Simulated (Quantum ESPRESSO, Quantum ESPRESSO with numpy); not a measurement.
**CaO: band edges, effective masses and transport**

Aim: where do the bands of CaO have their extrema, how heavy are electrons and holes, and what Seebeck coefficient follows?

Method: DFT PBEsol, scalar-relativistic, plane waves, GBRV ultrasoft pseudopotentials, in Quantum ESPRESSO 7.5.

## 1. The structure

Symmetry: Fm-3m, No. 225, cubic system. Conventional cell: a = 4.811 Å, b = 4.811 Å, c = 4.811 Å, α = 90.00°, β = 90.00°, γ = 90.00°. Nearest to Ca lie 6 O at 2.41 Å. Nearest to O lie 6 Ca at 2.41 Å. Farther neighbours and most contacts between anions are not listed.

Coordinates:

```cif
data_structure
_symmetry_space_group_name_H-M 'P 1'
_symmetry_Int_Tables_number 1
_cell_length_a 3.4019
_cell_length_b 3.4019
_cell_length_c 3.4019
_cell_angle_alpha 60.000
_cell_angle_beta 60.000
_cell_angle_gamma 60.000
_cell_volume 27.84
loop_
_atom_site_label
_atom_site_type_symbol
_atom_site_fract_x
_atom_site_fract_y
_atom_site_fract_z
_atom_site_occupancy
Ca1 Ca 0.00000 0.00000 0.00000 1
O2 O 0.50000 0.50000 0.50000 1
```

## 2. A first look on a coarse mesh

A cheap first run: it tells metal from semiconductor and sets the mesh and the occupations of what follows.

Contents of probe.in:

```
&CONTROL
  calculation = 'scf'
  prefix      = 'x'
  outdir      = './tmp'
  pseudo_dir  = './pseudo'
  tprnfor     = .true.
  tstress     = .true.
  verbosity   = 'high'
/
&SYSTEM
  ibrav       = 0
  nat         = 2
  ntyp        = 2
  ecutwfc     = 45.0
  ecutrho     = 270.0
  occupations = 'smearing'
  smearing    = 'gaussian'
  degauss     = 0.01
/
&ELECTRONS
  conv_thr         = 1.0d-07
  mixing_beta      = 0.7
  electron_maxstep = 100
/
ATOMIC_SPECIES
 Ca     40.0780  Ca.upf
 O      15.9990  O.upf
CELL_PARAMETERS angstrom
     0.000000000    2.405500000    2.405500000
     2.405500000    0.000000000    2.405500000
     2.405500000    2.405500000    0.000000000
ATOMIC_POSITIONS crystal
 Ca     0.000000000   0.000000000   0.000000000
 O      0.500000000   0.500000000   0.500000000
K_POINTS automatic
 6 6 6 0 0 0
```

Command:

```bash
> OMP_NUM_THREADS=1 mpirun -n 4 pw.x -nk 4 -in probe.in > probe.out
```

Planned after this: relaxing the structure; ground state; band mesh and path; bands along a path; curvature at the band edges; boltzmann transport at constant relaxation time.

Q: Predict the gap.

CaO has an indirect gap of 3.55 eV at this level, from Γ to X, with conductivity masses of 0.55 mₑ (from the curvature) for electrons and 1.4 mₑ (thermal average) for holes. The conduction valley is strongly anisotropic: its heaviest mass is 3.3 times its lightest. The valence top is 3-fold degenerate, so holes have several branches whose masses depend on direction.

```
gap                                                      : 3.550 eV, indirect
valence-band maximum                                     : Γ
conduction-band minimum                                  : X
electron masses (mₑ)                                     : 0.42, 0.42, 1.39
electron valleys                                         : 3
hole masses along [100], from the top branch down (mₑ)   : 2.78, 2.78, 0.339
hole masses along [111], from the top branch down (mₑ)   : 1.28, 1.28, 0.475
Seebeck coefficient at 300 K, n-type 1e19 cm⁻³ (x, y, z) : -330, -330, -330 µV/K
Seebeck coefficient at 300 K, p-type 1e19 cm⁻³ (x, y, z) : 455, 455, 455 µV/K
```

At 1e20 cm⁻³ and 300 K the power factor over τ is larger for holes, by a factor of 1.3; equal relaxation times are assumed, which favours heavy bands. Between 1e17 and 1e18 cm⁻³ the Seebeck coefficient of holes falls by 198 µV/K, the (k/e) ln 10 = 198 µV/K a decade of a non-degenerate gas. Semilocal functionals usually give gaps that are too small, and light masses that are too light along with them. Without spin–orbit coupling the valence top is threefold; the coupling would split off one band and change the heavy-hole masses.

Wall times in the study that this comes from, which may hold more runs than are used here (Quantum ESPRESSO's pw.x, PBEsol, CaO, 2 atoms, cutoff 45 Ry), all on 4 MPI ranks of Arm Neoverse V2, shared host:

| run | k-mesh | dense mesh | runs | wall time |
| --- | --- | --- | --- | --- |
| SCF | 6×6×6 | – | 1 | 1.8 s |
| cell relaxation | 8×8×8 | – | 1 | 11 s |
| SCF | 8×8×8 | – | 1 | 3.1 s |
| states at fixed density | 18×18×18 | 18×18×18 | 1 | 5.3 s |
| bands at fixed density | – | – | 2 | 2 to 4.8 s each |

Each time is that of one step. Some steps read the files of earlier runs, which need not all be listed here.

[Launcher and loader lines and one remark on files are left out of these logs.]

[Logs are printed without paths, hosts, clocks, repeated set-up lines and the standing remarks that a program may print on its own settings, such as how far it seeks lower states.]

[Hosts, paths, dates, database ids (printed as entryN), source tags and the programs' standing remarks are cut or masked in the printed files.]
